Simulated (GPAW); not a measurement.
**Local fields in the sheet polarisability of MgBr2 (2H monolayer)**

Wanted: the sheet polarisability of MgBr2 (2H monolayer), with cost.

Program: GPAW 26.7.0. Level of theory: PBE and many-body steps on it, plane waves. Results are calculated unless marked as measured.

### Step 1. Starting point

The cell holds 3 atoms: 1 Mg and 2 Br. Its edges and angles: a = 3.776 Å, b = 3.776 Å, c = 14.300 Å, α = 90.0°, β = 90.0°, γ = 120.0°. Vacuum lies along c.

Coordinates:

```xyz
3
Lattice="3.7760 0.0000 0.0000 -1.8880 3.2701 0.0000 0.0000 0.0000 14.3000" Properties=species:S:1:pos:R:3
Mg    0.0000    2.1801    7.1500
Br    1.8880    1.0900    8.8224
Br    1.8880    1.0900    5.4776
```

The structure was relaxed with PBE. The runs that relaxed it are not among those shown.

### Step 2. Empty states on the mesh, 12×12×1 mesh, 76 bands

This step: GPAW 26.7.0; DFT, PBE, plane waves, PAW.

The sums over transitions need many empty states on a uniform mesh; this step solves for them.

run.py reads:

```python
import json
import numpy as np
from gpaw.mpi import world
from gpaw import GPAW

calc = GPAW('gs.gpw').fixed_density(kpts={'size': (12, 12, 1), 'gamma': True},
    nbands=88,
    convergence={'bands': 76},
    txt='nscf.txt')
calc.write('full.gpw', mode='all')
res = {}
kpts = calc.get_ibz_k_points()
res['kpts'] = kpts
res['eigenvalues'] = [calc.get_eigenvalues(kpt=k) for k in range(len(kpts))]
res['n_electrons'] = calc.get_number_of_electrons()

if world.rank == 0:
    with open('result.json', 'w') as f:
        json.dump(res, f, default=lambda x: x.tolist())
```

Launch:

```
$ mpirun -n 8 gpaw python run.py
```

Numbers of over 12 decimals in the logs are rounded to 6 here.

The log of the run:

```text
Diagonalizing LCAO Hamiltonian
Converting LCAO to pw mode
convergence criteria:
- Maximum integral of absolute [eigenst]ate change: 4e-08 eV^2 / valence electron
maximum number of iterations: 100

SCF iterations
|iter     |     time |      energy | eigst |  dens |
|iter:   1|  |             | +3.86 |       |
|iter:   2|  |             | +2.61 |       |
|iter:   3|  |             | +1.61 |       |
[...]
|iter:  12|  |             | -6.70 |       |
|iter:  13|  |             | -7.17 |       |
|iter:  14|  |             | -7.61c|       |
SCF steps: 14
  __  _  _
 | _ |_)|_||  |
 |__||  | ||/\| - 26.7.0

Input parameters:
  mode=PW(ecut=450.000000),
  convergence={'bands': 76},
  gpts=array([20, 20, 70]),
  kpts=MonkhorstPack(size=(12, 12, 1), gamma=True),
  maxiter=100,
  nbands=88,
  occupations=Occupations(name='fermi-dirac', width=0.001, fixmagmom=False),
  parallel={},
  xc=XC(name='PBE')
# Writing to full.gpw (mode='all')
  [... matrices ...]

timing:  # [seconds]
  Total: 0.109  # ━━━━━━━━━━━━━━━━━━━━━━━━━━━━━━━━━━━━━━━━━━━━━━━━━━━━━━━━━━━
```

Run time: 22 s. Hardware: 8 MPI ranks of Arm Neoverse V2, shared host; peak memory 1.5 GiB; 2.8 min of CPU time.

This step gave:

```yaml
gap: 3.759 eV
k_of_the_valence_top: 0, 0, 0
k_of_the_conduction_bottom: 0, 0, 0
least_direct_gap: 3.759 eV
k_points_computed: 19
lowest_point_of_the_top_converged_band_above_the_valence_top: 30.47 eV
```

On this mesh the gap is 3.759 eV.

### Step 3. RPA response

The response function is computed on a frequency grid, with local fields up to the given cutoff.

This step: linear response, RPA, on PBE, plane waves, PAW.

run.py reads:

```python
import json
import numpy as np
from gpaw.mpi import world
from gpaw.response.df import DielectricFunction

df = DielectricFunction('full.gpw',
    ecut=50,
    nbands=76,
    eta=0.2,
    frequencies={'type': 'nonlinear', 'domega0': 0.05, 'omega2': 10.0},
    intraband=False,
    truncation='2D',
    txt='df.txt')
res = {'optical': {}, 'eels': []}
for d in 'x':
    y0, y = df.get_polarizability(direction=d, xc='RPA', filename=None)
    res['optical'][d] = [y0.real, y0.imag, y.real, y.imag]
res['w'] = df.get_frequencies()
for q_c in [[0.0833333333, 0, 0], [0.25, 0, 0], [0.5, 0, 0], [0.75, 0, 0], [1.25, 0, 0]]:
    res['eels'].append(df.get_eels_spectrum(q_c=q_c, xc='RPA', filename=None))

if world.rank == 0:
    with open('result.json', 'w') as f:
        json.dump(res, f, default=lambda x: x.tolist())
```

Launch:

```
$ mpirun -n 8 gpaw python run.py
```

The log of the run:

```text
Using integrator: PointIntegrator
NonLinearFrequencyDescriptor(from 0.000 to 107.066 eV, 395 points)
Nonperiodic BCs:  [False False  True]
Using integrator: PointIntegrator
NonLinearFrequencyDescriptor(from 0.000 to 107.066 eV, 395 points)
Nonperiodic BCs:  [False False  True]

Calculating chi0 body with:
    Ground state adapter containing:
    Number of spins: 1
    Number of kpoints: 144
    Number of irreducible kpoints: 19
    Number of completely occupied states: 12
    Number of partially occupied states: 12
    Occupied states memory: 5.126953125 M / cpu

    Linear response parametrization:
    q_c: [0.0, 0.0, 0.0]
    Number of frequency points: 395
    Planewave cutoff: 50.0
    Number of bands: 76
    Number of planewaves: 137
    Broadening (eta): 0.2
    comm.size: 8
    kncomm.size: 8
    blockcomm.size: 1

    Memory estimate of potentially large arrays:
        chi0_wGG: 113.124924 M / cpu
Integrating chi0 body.

Symmetries of q_c:
    Direct symmetries (Uq -> q): 12
    Indirect symmetries (TUq -> q): 12
In total 24 allowed symmetries.

  [... matrices ...]
19 groups of equivalent kpoints. 86.805556% reduction.

Integral kind: spectral function

Calculating chi0 optical extensions with:
    Ground state adapter containing:
    Number of spins: 1
    Number of kpoints: 144
    Number of irreducible kpoints: 19
    Number of completely occupied states: 12
    Number of partially occupied states: 12
    Occupied states memory: 5.126953125 M / cpu

    Linear response parametrization:
    Number of frequency points: 395
    Planewave cutoff: 50.0
    Number of bands: 76
    Number of planewaves: 137
    Broadening (eta): 0.2
Integrating chi0 head and wings.

Symmetries of q_c:
    Direct symmetries (Uq -> q): 12
    Indirect symmetries (TUq -> q): 12
In total 24 allowed symmetries.

  [... matrices ...]
19 groups of equivalent kpoints. 86.805556% reduction.

Integral kind: spectral function wings

Calculating chi0 body with:
    Ground state adapter containing:
    Number of spins: 1
    Number of kpoints: 144
    Number of irreducible kpoints: 19
    Number of completely occupied states: 12
    Number of partially occupied states: 12
    Occupied states memory: 5.126953125 M / cpu

    Linear response parametrization:
    q_c: [0.0833333333, 0.0, 0.0]
    Number of frequency points: 395
    Planewave cutoff: 50.0
    Number of bands: 76
    Number of planewaves: 139
    Broadening (eta): 0.2
    comm.size: 8
    kncomm.size: 8
    blockcomm.size: 1

    Memory estimate of potentially large arrays:
        chi0_wGG: 116.451950 M / cpu
Integrating chi0 body.

Symmetries of q_c:
    Direct symmetries (Uq -> q): 4
    Indirect symmetries (TUq -> q): 0
In total 4 allowed symmetries.

  [... matrices ...]
78 groups of equivalent kpoints. 45.833333% reduction.

Integral kind: spectral function

[... 4 further calls ...]
```

Wall time 30 s (8 MPI ranks); peak memory 4.1 GiB; 3.9 min of CPU time.

This step gave:

- static polarisability of the sheet (Å): 1.227
- the same without local fields: 1.558

The static value is 1.23.

RPA, broadening 0.2 eV. Table of Im polarisability of the sheet by photon energy; read off at these points:

```csv
photon energy (eV),"xx, no local fields (Å)","xx, local fields (Å)"
0.0,0,0
2.0,0.0279,0.0218
4.0,0.290,0.255
6.0,1.89,1.48
8.0,3.70,2.39
8.4,3.51,2.58
10.0,1.44,1.02
11.0,1.91,1.24
12.0,1.25,1.17
14.0,0.683,0.745
16.0,0.350,0.476
18.0,0.250,0.267
20.0,0.215,0.197
22.0,0.159,0.220
24.0,0.0947,0.174
26.0,0.0689,0.149
28.0,0.0496,0.126
30.0,0.0360,0.132
32.0,0.0210,0.160
34.0,0.00691,0.0621
36.0,0.00280,0.00895
38.0,0.00219,0.00329
```

### Step 4. RPA response, local-field cutoff (12×12×1 mesh, 76 bands, screening to 5 eV, broadening 0.2 eV)

run.py, as its differences from that of step 3:

```diff
@@ -6,3 +6,3 @@
 df = DielectricFunction('full.gpw',
-    ecut=50,
+    ecut=5,
     nbands=76,
@@ -18,3 +18,3 @@
 res['w'] = df.get_frequencies()
-for q_c in [[0.0833333333, 0, 0], [0.25, 0, 0], [0.5, 0, 0], [0.75, 0, 0], [1.25, 0, 0]]:
+for q_c in [[0.5, 0, 0]]:
     res['eels'].append(df.get_eels_spectrum(q_c=q_c, xc='RPA', filename=None))
```

Launch:

```
$ mpirun -n 8 gpaw python run.py
```

The log of the run:

```text
Using integrator: PointIntegrator
NonLinearFrequencyDescriptor(from 0.000 to 107.066 eV, 395 points)
Nonperiodic BCs:  [False False  True]
Using integrator: PointIntegrator
NonLinearFrequencyDescriptor(from 0.000 to 107.066 eV, 395 points)
Nonperiodic BCs:  [False False  True]

Calculating chi0 body with:
    Ground state adapter containing:
    Number of spins: 1
    Number of kpoints: 144
    Number of irreducible kpoints: 19
    Number of completely occupied states: 12
    Number of partially occupied states: 12
    Occupied states memory: 5.126953125 M / cpu

    Linear response parametrization:
    q_c: [0.0, 0.0, 0.0]
    Number of frequency points: 395
    Planewave cutoff: 5.0
    Number of bands: 76
    Number of planewaves: 5
    Broadening (eta): 0.2
    comm.size: 8
    kncomm.size: 8
    blockcomm.size: 1

    Memory estimate of potentially large arrays:
        chi0_wGG: 0.150681 M / cpu
Integrating chi0 body.

Symmetries of q_c:
    Direct symmetries (Uq -> q): 12
    Indirect symmetries (TUq -> q): 12
In total 24 allowed symmetries.

  [... matrices ...]
19 groups of equivalent kpoints. 86.805556% reduction.

Integral kind: spectral function

Calculating chi0 optical extensions with:
    Ground state adapter containing:
    Number of spins: 1
    Number of kpoints: 144
    Number of irreducible kpoints: 19
    Number of completely occupied states: 12
    Number of partially occupied states: 12
    Occupied states memory: 5.126953125 M / cpu

    Linear response parametrization:
    Number of frequency points: 395
    Planewave cutoff: 5.0
    Number of bands: 76
    Number of planewaves: 5
    Broadening (eta): 0.2
Integrating chi0 head and wings.

Symmetries of q_c:
    Direct symmetries (Uq -> q): 12
    Indirect symmetries (TUq -> q): 12
In total 24 allowed symmetries.

  [... matrices ...]
19 groups of equivalent kpoints. 86.805556% reduction.

Integral kind: spectral function wings

Calculating chi0 body with:
    Ground state adapter containing:
    Number of spins: 1
    Number of kpoints: 144
    Number of irreducible kpoints: 19
    Number of completely occupied states: 12
    Number of partially occupied states: 12
    Occupied states memory: 5.126953125 M / cpu

    Linear response parametrization:
    q_c: [0.5, 0.0, 0.0]
    Number of frequency points: 395
    Planewave cutoff: 5.0
    Number of bands: 76
    Number of planewaves: 6
    Broadening (eta): 0.2
    comm.size: 8
    kncomm.size: 8
    blockcomm.size: 1

    Memory estimate of potentially large arrays:
        chi0_wGG: 0.216980 M / cpu
Integrating chi0 body.

Symmetries of q_c:
    Direct symmetries (Uq -> q): 4
    Indirect symmetries (TUq -> q): 4
In total 8 allowed symmetries.

  [... matrices ...]
43 groups of equivalent kpoints. 70.138889% reduction.

Integral kind: spectral function
```

The job ended after 6.6 s (8 MPI ranks; peak memory 2.1 GiB; 51 s of CPU time).

This step gave:

| Item | Value |
| --- | --- |
| static polarisability of the sheet (Å) | 1.558 |
| the same without local fields | 1.558 |

The static value is 1.56.

RPA, broadening 0.2 eV. Im polarisability of the sheet against photon energy; read off at these points:

| photon energy (eV) | xx, no local fields (Å) | xx, local fields (Å) |
| --- | --- | --- |
| 0 | 0 | 0 |
| 1 | 0.0118 | 0.0118 |
| 2 | 0.0279 | 0.0279 |
| 3 | 0.0608 | 0.0608 |
| 4 | 0.290 | 0.290 |
| 5 | 0.936 | 0.936 |
| 6 | 1.89 | 1.89 |
| 7 | 2.66 | 2.66 |
| 8 | 3.70 | 3.70 |
| 9 | 2.45 | 2.45 |
| 10 | 1.44 | 1.44 |
| 11 | 1.91 | 1.91 |
| 12 | 1.25 | 1.25 |
| 13 | 0.757 | 0.757 |
| 14 | 0.683 | 0.683 |
| 15 | 0.449 | 0.449 |
| 16 | 0.350 | 0.350 |
| 17 | 0.270 | 0.270 |
| 18 | 0.250 | 0.250 |
| 19 | 0.225 | 0.225 |
| 20 | 0.215 | 0.215 |
| 21 | 0.187 | 0.187 |
| 22 | 0.159 | 0.159 |
| 23 | 0.123 | 0.123 |
| 24 | 0.0947 | 0.0947 |
| 25 | 0.0803 | 0.0803 |
| 26 | 0.0689 | 0.0689 |
| 27 | 0.0540 | 0.0540 |
| 28 | 0.0496 | 0.0496 |
| 29 | 0.0429 | 0.0429 |
| 30 | 0.0360 | 0.0360 |
| 31 | 0.0308 | 0.0308 |
| 32 | 0.0210 | 0.0210 |
| 33 | 0.0112 | 0.0112 |
| 34 | 0.00691 | 0.00691 |
| 35 | 0.00365 | 0.00365 |
| 36 | 0.00280 | 0.00280 |
| 37 | 0.00240 | 0.00240 |
| 38 | 0.00219 | 0.00219 |
| 39 | 0.00197 | 0.00197 |

### Step 5. RPA response, fewer bands (12×12×1 mesh, 17 bands, screening to 50 eV, broadening 0.2 eV)

run.py, as its differences from that of step 4:

```diff
@@ -6,4 +6,4 @@
 df = DielectricFunction('full.gpw',
-    ecut=5,
-    nbands=76,
+    ecut=50,
+    nbands=17,
     eta=0.2,
@@ -18,3 +18,3 @@
 res['w'] = df.get_frequencies()
-for q_c in [[0.5, 0, 0]]:
+for q_c in []:
     res['eels'].append(df.get_eels_spectrum(q_c=q_c, xc='RPA', filename=None))
```

Launch:

```
$ mpirun -n 8 gpaw python run.py
```

The log of the run:

```text
Using integrator: PointIntegrator
NonLinearFrequencyDescriptor(from 0.000 to 84.961 eV, 377 points)
Nonperiodic BCs:  [False False  True]
Using integrator: PointIntegrator
NonLinearFrequencyDescriptor(from 0.000 to 84.961 eV, 377 points)
Nonperiodic BCs:  [False False  True]

Calculating chi0 body with:
    Ground state adapter containing:
    Number of spins: 1
    Number of kpoints: 144
    Number of irreducible kpoints: 19
    Number of completely occupied states: 12
    Number of partially occupied states: 12
    Occupied states memory: 5.126953125 M / cpu

    Linear response parametrization:
    q_c: [0.0, 0.0, 0.0]
    Number of frequency points: 377
    Planewave cutoff: 50.0
    Number of bands: 17
    Number of planewaves: 137
    Broadening (eta): 0.2
    comm.size: 8
    kncomm.size: 8
    blockcomm.size: 1

    Memory estimate of potentially large arrays:
        chi0_wGG: 107.969864 M / cpu
Integrating chi0 body.

Symmetries of q_c:
    Direct symmetries (Uq -> q): 12
    Indirect symmetries (TUq -> q): 12
In total 24 allowed symmetries.

  [... matrices ...]
19 groups of equivalent kpoints. 86.805556% reduction.

Integral kind: spectral function

Calculating chi0 optical extensions with:
    Ground state adapter containing:
    Number of spins: 1
    Number of kpoints: 144
    Number of irreducible kpoints: 19
    Number of completely occupied states: 12
    Number of partially occupied states: 12
    Occupied states memory: 5.126953125 M / cpu

    Linear response parametrization:
    Number of frequency points: 377
    Planewave cutoff: 50.0
    Number of bands: 17
    Number of planewaves: 137
    Broadening (eta): 0.2
Integrating chi0 head and wings.

Symmetries of q_c:
    Direct symmetries (Uq -> q): 12
    Indirect symmetries (TUq -> q): 12
In total 24 allowed symmetries.

  [... matrices ...]
19 groups of equivalent kpoints. 86.805556% reduction.

Integral kind: spectral function wings
```

Wall time 5.4 s (8 MPI ranks); peak memory 3.6 GiB.

Numbers from this step:

* static polarisability of the sheet (Å): 1.044
* the same without local fields: 1.167

### Step 6. RPA response, scissors (12×12×1 mesh, 76 bands, screening to 50 eV, broadening 0.2 eV)

run.py, as its differences from that of step 5:

```diff
@@ -7,3 +7,3 @@
     ecut=50,
-    nbands=17,
+    nbands=76,
     eta=0.2,
@@ -12,2 +12,3 @@
     truncation='2D',
+    eshift=0.5,
     txt='df.txt')
```

Launch:

```
$ mpirun -n 8 gpaw python run.py
```

The log of the run:

```text
Using integrator: PointIntegrator
NonLinearFrequencyDescriptor(from 0.000 to 107.066 eV, 395 points)
Nonperiodic BCs:  [False False  True]
Using integrator: PointIntegrator
NonLinearFrequencyDescriptor(from 0.000 to 107.066 eV, 395 points)
Nonperiodic BCs:  [False False  True]

Calculating chi0 body with:
    Ground state adapter containing:
    Number of spins: 1
    Number of kpoints: 144
    Number of irreducible kpoints: 19
    Number of completely occupied states: 12
    Number of partially occupied states: 12
    Occupied states memory: 5.126953125 M / cpu

[...]
Number of spins: 1
    Number of kpoints: 144
    Number of irreducible kpoints: 19
    Number of completely occupied states: 12
    Number of partially occupied states: 12
    Occupied states memory: 5.126953125 M / cpu

    Linear response parametrization:
    Number of frequency points: 395
    Planewave cutoff: 50.0
    Number of bands: 76
    Number of planewaves: 137
    Broadening (eta): 0.2
Integrating chi0 head and wings.

Symmetries of q_c:
    Direct symmetries (Uq -> q): 12
    Indirect symmetries (TUq -> q): 12
In total 24 allowed symmetries.

  [... matrices ...]
19 groups of equivalent kpoints. 86.805556% reduction.

Integral kind: spectral function wings
```

Run time: 7.4 s. Hardware: 8 MPI ranks; peak memory 3.9 GiB; 58 s of CPU time.

This step gave:

* static polarisability of the sheet (Å): 1.160
* the same without local fields: 1.465

The static value is 1.16.

### Step 7. RPA response, q off the mesh (12×12×1 mesh, 76 bands, screening to 30 eV, broadening 0.2 eV)

run.py, as its differences from that of step 6:

```diff
@@ -6,3 +6,3 @@
 df = DielectricFunction('full.gpw',
-    ecut=50,
+    ecut=30,
     nbands=76,
@@ -12,3 +12,2 @@
     truncation='2D',
-    eshift=0.5,
     txt='df.txt')
@@ -19,3 +18,3 @@
 res['w'] = df.get_frequencies()
-for q_c in []:
+for q_c in [[0.137, 0, 0]]:
     res['eels'].append(df.get_eels_spectrum(q_c=q_c, xc='RPA', filename=None))
```

Launch:

```
$ mpirun -n 8 gpaw python run.py
```

The log of the run:

```text
Using integrator: PointIntegrator
NonLinearFrequencyDescriptor(from 0.000 to 107.066 eV, 395 points)
Nonperiodic BCs:  [False False  True]
Using integrator: PointIntegrator
NonLinearFrequencyDescriptor(from 0.000 to 107.066 eV, 395 points)
Nonperiodic BCs:  [False False  True]

Calculating chi0 body with:
    Ground state adapter containing:
    Number of spins: 1
    Number of kpoints: 144
    Number of irreducible kpoints: 19
    Number of completely occupied states: 12
    Number of partially occupied states: 12
    Occupied states memory: 5.126953125 M / cpu

[...]
Number of frequency points: 395
    Planewave cutoff: 30.0
    Number of bands: 76
    Number of planewaves: 69
    Broadening (eta): 0.2
    comm.size: 8
    kncomm.size: 8
    blockcomm.size: 1

    Memory estimate of potentially large arrays:
        chi0_wGG: 28.695602 M / cpu
Integrating chi0 body.

Symmetries of q_c:
    Direct symmetries (Uq -> q): 4
    Indirect symmetries (TUq -> q): 0
In total 4 allowed symmetries.

  [... matrices ...]
78 groups of equivalent kpoints. 45.833333% reduction.

Integral kind: spectral function

--- the script ended with ---
ValueError: Requested k-point is not on the grid. Please check that your q-points of interest are commensurate with the k-point grid.
```

Wall time 16 s (8 MPI ranks); peak memory 2.4 GiB.

The run stopped with an error after 16 s.

The program's words: ValueError: Requested k-point is not on the grid. Please check that your q-points of interest are commensurate with the k-point grid.

The fault put into this input: q off the mesh.

### Step 8. The runs together

Times are wall times on 8 MPI ranks of Arm Neoverse V2, shared host, good to a factor of about two.

The polarisability of a sheet is α = (ε − 1) L / 4π, with L the height of the cell, and does not depend on L.

```csv
run,static polarisability (Å),without local fields,time
RPA response,1.23,1.56,30 s
"RPA response, local-field cutoff (12×12×1 mesh, 76 bands, screening to 5 eV, broadening 0.2 eV)",1.56,1.56,6.6 s
"RPA response, fewer bands (12×12×1 mesh, 17 bands, screening to 50 eV, broadening 0.2 eV)",1.04,1.17,5.4 s
"RPA response, scissors (12×12×1 mesh, 76 bands, screening to 50 eV, broadening 0.2 eV)",1.16,1.46,7.4 s
```

### Step 9. What came out

| Property | Result |
| --- | --- |
| RPA response | static polarisability (Å) 1.23 |
| RPA response, local-field cutoff (12×12×1 mesh, 76 bands, screening to 5 eV, broadening 0.2 eV) | static polarisability (Å) 1.56 |
| RPA response, fewer bands (12×12×1 mesh, 17 bands, screening to 50 eV, broadening 0.2 eV) | static polarisability (Å) 1.04 |
| RPA response, scissors (12×12×1 mesh, 76 bands, screening to 50 eV, broadening 0.2 eV) | static polarisability (Å) 1.16 |

What this shows: In the optical limit the electronic static polarisability (Å) is 1.23, against 1.56 without local fields. RPA response, local-field cutoff (12×12×1 mesh, 76 bands, screening to 5 eV, broadening 0.2 eV): static polarisability (Å) = 1.56. RPA response, fewer bands (12×12×1 mesh, 17 bands, screening to 50 eV, broadening 0.2 eV): static polarisability (Å) = 1.04. RPA response, scissors (12×12×1 mesh, 76 bands, screening to 50 eV, broadening 0.2 eV): static polarisability (Å) = 1.16. ε(0) converges slowly with a Γ-centred mesh, and this one is not shown settled. Unless a shift is named, the levels are those of the density functional, and only a kernel with a long-range part can bind an exciton.

[Paths, hosts, dates, memory and timing lines, banners, echoed tables and standing remarks are left out of the program output.]

[Logs are printed without paths, hosts, clocks, repeated set-up lines and the standing remarks that a program may print on its own settings, such as how far it seeks lower states.]

[Runs of the session that timed out or met a known fault of the program may be left out.]

[Hosts, paths, dates, database ids (printed as entryN), source tags and the programs' standing remarks are cut or masked in the printed files.]
